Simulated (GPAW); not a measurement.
Records of electronic-structure calculations.

```xyz
17
Lattice="9.000 0.000 0.000 0.000 9.000 0.000 0.000 0.000 37.000" Properties=species:S:1:pos:R:3 subject="A Ti chain with an O atom bridging one bond: relaxation, then transmission at several levels" method="GPAW LCAO, PAW setups; Landauer transmission from Green's functions with principal layers (ASE), zero bias (and 2 further levels or steps)" program="GPAW 26.7.0" settings_of_one_run="DZP basis, PBE, grid spacing 0.18 Å, smearing width 0.1 eV, energies (-2, 2, 0.025) eV, broadening 0.0001 eV, 1×1×2 SCF mesh, 10 k-points along the leads, period 11.5 Å, temperature 300 K, bias (0.1, 0.2, 0.5, 1, 1.5, 2) V" cost="7 runs, 88 min in all on 1 thread of Arm Neoverse V1, shared host (the runs of this entry)" notes="This run has no spin polarisation, although Ti can carry a moment. The leads kept an estimated spacing and the cell its length, so the junction may be under some tension or compression. The geometry comes from the orbital basis, which tends to overbind, and kept the symmetry of the start, so a structure of lower symmetry may lie lower. The run had no spin polarisation, so a magnetic state, which chains and small molecules with open shells often have, wasn’t tested. The currents use the zero-bias T(E) throughout, which holds only while the bias is small against the distance to the nearest feature." conductance="1.55 G₀" transmission_at_the_fermi_level_mean_of_the_spins="1.56"
Ti    4.500    4.500    1.150
Ti    4.500    4.500    3.450
Ti    4.500    4.500    5.750
Ti    4.500    4.500    8.050
Ti    4.500    4.500   10.350
Ti    4.500    4.500   12.650
Ti    4.500    4.500   14.950
Ti    3.332    4.500   16.905
O     4.257    4.500   18.500
Ti    3.332    4.500   20.095
Ti    4.500    4.500   22.050
Ti    4.500    4.500   24.350
Ti    4.500    4.500   26.650
Ti    4.500    4.500   28.950
Ti    4.500    4.500   31.250
Ti    4.500    4.500   33.550
Ti    4.500    4.500   35.850
```

[Logs are printed without paths, hosts, clocks, repeated set-up lines and the standing remarks that a program may print on its own settings, such as how far it seeks lower states.]

[Hosts, paths, dates, database ids (printed as entryN), source tags and the programs' standing remarks are cut or masked in the printed files.]
